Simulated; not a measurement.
# A defect in a wire: Ni wire along [111], 6 atoms a period, divacancy of Ni and Ni, part 2 of 4

Wanted: the relaxed defect and the transmission past it, beside the channels of the perfect wire.

DFT PBE, plane waves, PAW; relaxation of a wire's period (the session's first sound run).

So far. Step 2 (Relaxing the period): The cell's length comes to 5.214 Å with an absolute moment of 5.50 μB a cell. That is -14 % against the start, more than a small adjustment. 2 contacts a cell pass between under 1.1 and over 1.27 times the sum of covalent radii, so the wire has rearranged from the shape that names it.

### Step 3. Bands of the perfect wire

This step: DFT PBE, plane waves, PAW; channels and complex bands of a perfect wire.

At the relaxed period the Bloch states of the perfect wire are found at each energy: those that move forward count the open channels, and those that decay describe how a disturbance dies away inside the wire itself. An energy step of 0.035 eV is under the 0.039 eV that the program asks for its thermal average at 300 K.

File input.yaml:

```yaml
crystal:
  lattice:
    - [9.289, 0.0, 0.0]
    - [0.0, 9.674, 0.0]
    - [0.0, 0.0, 5.2139884564]
  atoms:
    - { symbol: Ni, position: [0.417995129, 0.500003513, 0.0], spin: 0.82 }
    - { symbol: Ni, position: [0.544657257, 0.417091502, 0.345381417], spin: 0.81 }
    - { symbol: Ni, position: [0.544660641, 0.659522877, 0.239985302], spin: 0.83 }
    - { symbol: Ni, position: [0.544657257, 0.582915524, 0.654618583], spin: 0.81 }
    - { symbol: Ni, position: [0.544660641, 0.340484149, 0.760014698], spin: 0.83 }
    - { symbol: Ni, position: [0.671327249, 0.500003513, 0.0], spin: 0.82 }
magnetization:
  spin_polarized: true
kpoints:
  mp_grid: { grid: [1, 1, 16] }
scf:
  occupations: { method: fermi_dirac, width: 0.05 }
hamiltonian:
  xc: pbe
output:
  transmission:
    e_range: [-1.26, 1.26]
    de: 0.035
    kmesh: [1, 1]
    reduced_basis: true
    leads: [[0, 0]]
basis:
  ecutwfc: "350 eV"
```

The run is started by

```console
> dft run input.yaml --threads 4 --pin off --max-ram 16384MiB --backend cpu --events-out ev --progress --plain --runs-dir out
```

Numbers of over 12 decimals in the logs are rounded to 6 here.

What it wrote:

```text
Warning: the atoms were moved onto the symmetric positions of the space group found under crystal.symmetry.tolerance 1.0e-5 (fractional; no operation is sought that the atoms, as they stand in a round, miss by more than twice it, and no atom is moved by as much as it), and the run uses the moved positions. Before a round's move an operation carried an atom to 4.53e-5 Å from where it should land, the largest such dist [...]
Warning: basis.ecutwfc = 350 eV is below the records' recommended 420 eV, and the density's cutoff is lower with it unless basis.ecutrho_ratio is high enough to keep the records' density cutoff: compare with a run at a higher cutoff
[...]
Crystal: 6 atoms, lattice volume = 468.538 Å³
Basis set: ecut = 350 eV, 6943 PW (Γ)
Bands: 68, of which v1, the nominal top of the filled ones, is band 54 counted from 1 (53 counted from 0)
Symmetry: 4 space group operations
[...]
k-points: 9 of 16
[...]
Starting moments: Σ|m| = 4.92 μB on 6 of 6 sites
[...]
SCF iter   1: F=—  HF=-35020.160285 eV  |F-HF|=—  |Δ(HF+E_count)|=         —  Δρ=2.60e-2 (↑2.60e-2 ↓1.88e-2)  dr2=1.45e1  dr2_m=4.33e-1  M=5.176 μB ∫|m|=5.441 μB  β_m=0.30  ethr=3.10e-3  ⟨swp⟩=7.6  Hψ=5895  notcnv=0  defer=13
[...]
SCF iter  14: F=-35027.613539 eV  HF=-35027.613540 eV  |F-HF|=4.18e-8  |Δ(HF+E_count)|=  2.62e-10  Δρ=3.41e-6 (↑5.85e-7 ↓3.41e-6)  dr2=4.78e-8  dr2_m=1.10e-8  M=4.971 μB ∫|m|=5.475 μB  ethr=6.49e-11  ⟨swp⟩=10.7  Hψ=4672  notcnv=0
SCF 1 converged in 14 iterations: F = -35027.613539 eV  dr2 = 4.78e-8
[...]
transmission: 12 of 72 steps passed
transmission: 18 of 72 steps passed
[...]
transmission: 72 of 72 steps passed
SCF converged after 14 iterations
Magnetization: 4.9711 μB (56.4856 up, 51.5144 down)
Absolute magnetization: 5.4784 μB (∫|ρ↑−ρ↓|, with the PAW one-centre terms)
[...]
Per-site moments (μB) at R_I (Å): [(0.809858, 0.947015), (0.807165, 0.938209), (0.825947, 0.942724), (0.807165, 0.938209), (0.825947, 0.942724), (0.809858, 0.947015)]
Free energy (F): -35027.613539 eV
[...]
Internal energy: -35027.517378 eV  (E = F + TS)
E sigma→0 (E₀):  -35027.565459 eV
Entropy (-TS):   -0.096161 eV (-16.027 meV/atom)
Fermi energy:    -1.046203 eV
[...]
--- Band table (eV; the first three rows and the last of 18) ---
  k-point 0 ↑: bands = [... 50 lower, -2.0228, -1.9794, -1.9288, -1.8045, -1.7316, -1.5024, -1.1350, 0.2254, ... 10 higher]
  k-point 1 ↑: bands = [... 50 lower, -2.0201, -1.9736, -1.9228, -1.8084, -1.7117, -1.5138, -1.1095, -0.0512, ... 10 higher]
  k-point 2 ↑: bands = [... 50 lower, -2.0089, -1.9525, -1.9056, -1.8203, -1.6572, -1.5474, -1.0327, -0.5118, ... 10 higher]
  k-point 8 ↓: bands = [... 50 lower, -1.1860, -0.9534, -0.8850, -0.8636, -0.8266, -0.6846, -0.1742, 0.0479, ... 10 higher]
--- Transmission ---
  basis      : 657 plane waves across, 6 finite elements along
  points     : 1, standing for a mesh of 1 x 1
  filling    : by the input's occupations and mesh, since the crystals that have channels conduct as metals do. If one of these is a semiconductor, that mesh has misplaced its level
  energies   : 73 from -1.260000 to 1.260000 eV about the Fermi level, 0.035000 eV apart; the leads are filled to 0.000000 eV, and channels, transmission and decay are at 0.000000 eV
  crystal 0  : Ni6, at the sites [0, 0], period 5.2140 Å: whole cells are its period
    offset         : up to 0.0000 Å between an atom of the period and one for which it stands
    filled         : 5.3 meV under the level at which it is neutral
    channels       : 3.000000e0 up, 2.000000e0 down
    conductance    : 2.0406e14 S/m² at 300 K; may be off by some 0.1 % by where its bands' edges are placed, 1.1 % from the distance to neutral
```

Wall time 3.1 min (4 threads of Arm Neoverse V2, shared host); peak memory 1.3 GiB.

This step gave:

| Property | Result |
| --- | --- |
| energy at zero smearing | -35027.5655 eV |
| total moment | 4.971 μB |
| absolute moment | 5.478 μB |
| channels at the energy nearest the Fermi level, spin up | 3 |
| channels at the energy nearest the Fermi level, spin down | 2 |
| conductance of the lead as this run defines it | 2.367 G₀ |
| band gap on the path through both edges | 0 eV |

Table of open channels of the lead by energy, zero at the Fermi level:

```csv
energy (eV),spin up,spin down
-1.190,1,4
-1.085,3,2
-1.015,3,1
-0.910,3,2
-0.805,2,1
-0.700,0,4
-0.595,3,5
-0.490,3,3
-0.385,0,2
-0.315,0,4
-0.210,0,1
-0.105,2,0
0.000,3,2
0.105,3,2
0.210,3,3
0.315,3,2
0.385,3,1
0.490,2,2
0.595,2,3
0.700,3,3
0.805,3,3
0.910,3,2
1.015,3,2
1.085,2,2
1.190,2,3
```

Spin up; the slowest values at each energy, most degenerate partners merged, listed up to 1.5 1/Å. Table of Im kz of the slowest decaying states by energy, zero at the Fermi level:

```csv
energy (eV),decay 1 (Å⁻¹),decay 2 (Å⁻¹),decay 3 (Å⁻¹),decay 4 (Å⁻¹)
-1.190,0.0385,0.112,0.114,0.181
-1.015,0.0729,0.114,0.163,0.278
-0.805,0.0444,0.162,0.192,0.521
-0.595,0.319,0.321,0.337,0.484
-0.385,0.0590,0.211,0.443,0.529
-0.210,0.0444,0.166,0.299,0.518
0.000,0.393,0.594,0.750,0.771
0.210,0.450,0.664,0.783,0.817
0.385,0.482,0.684,0.722,0.901
0.595,0.0213,0.507,0.580,0.784
0.805,0.495,0.519,0.770,0.835
1.015,0.416,0.521,0.728,0.875
1.190,0.0641,0.345,0.517,0.689
```

Spin down; the slowest values at each energy, most degenerate partners merged, listed up to 1.5 1/Å. The Im kz of the slowest decaying states by energy, zero at the Fermi level:

```csv
energy (eV),decay 1 (Å⁻¹),decay 2 (Å⁻¹),decay 3 (Å⁻¹),decay 4 (Å⁻¹)
-1.26,0.106,0.252,0.350,0.361
-1.16,0.0766,0.280,0.293,0.428
-1.05,0.0238,0.160,0.179,0.354
-0.94,0.0838,0.133,0.171,0.407
-0.84,0.0443,0.101,0.167,0.229
-0.77,0.173,0.209,0.260,0.340
-0.67,0.0294,0.0412,0.0966,0.262
-0.56,0.0277,0.0455,0.0758,0.231
-0.46,0.129,0.146,0.211,0.329
-0.35,0.145,0.293,0.310,0.353
-0.24,0.150,0.164,0.187,0.216
-0.14,0.129,0.185,0.187,0.258
-0.04,0.182,0.243,0.283,0.516
0.00,0.160,0.261,0.277,0.533
0.04,0.112,0.261,0.273,0.546
0.14,0.0629,0.151,0.215,0.295
0.24,0.327,0.415,0.426,0.485
0.35,0.0370,0.129,0.468,0.528
0.46,0.322,0.467,0.588,0.622
0.56,0.464,0.626,0.680,0.742
0.67,0.162,0.517,0.654,0.734
0.77,0.241,0.565,0.677,0.739
0.84,0.277,0.594,0.692,0.731
0.94,0.0287,0.317,0.635,0.667
1.05,0.0232,0.347,0.574,0.673
1.16,0.369,0.514,0.708,0.724
1.26,0.385,0.463,0.706,0.741
```

By hand: the program gives 2.0406 × 10^14 S/m² over the cell's cross-section of 89.86 Å² = 8.986 × 10^-19 m², so one cell conducts 1.834 × 10^-4 S. Divided by G0 = 2e²/h = 7.748 × 10^-5 S this is 2.37 G0, a resistance of 5.45 kΩ.

At the computed energy nearest the Fermi level there are 3 spin-up and 2 spin-down channels, and the thermal average gives 2.37 G₀.

(Part 2 of 4 ends here.)

[Logs are printed without paths, hosts, clocks, repeated set-up lines and the standing remarks that a program may print on its own settings, such as how far it seeks lower states.]

[Hosts, paths, dates, database ids (printed as entryN), source tags and the programs' standing remarks are cut or masked in the printed files.]
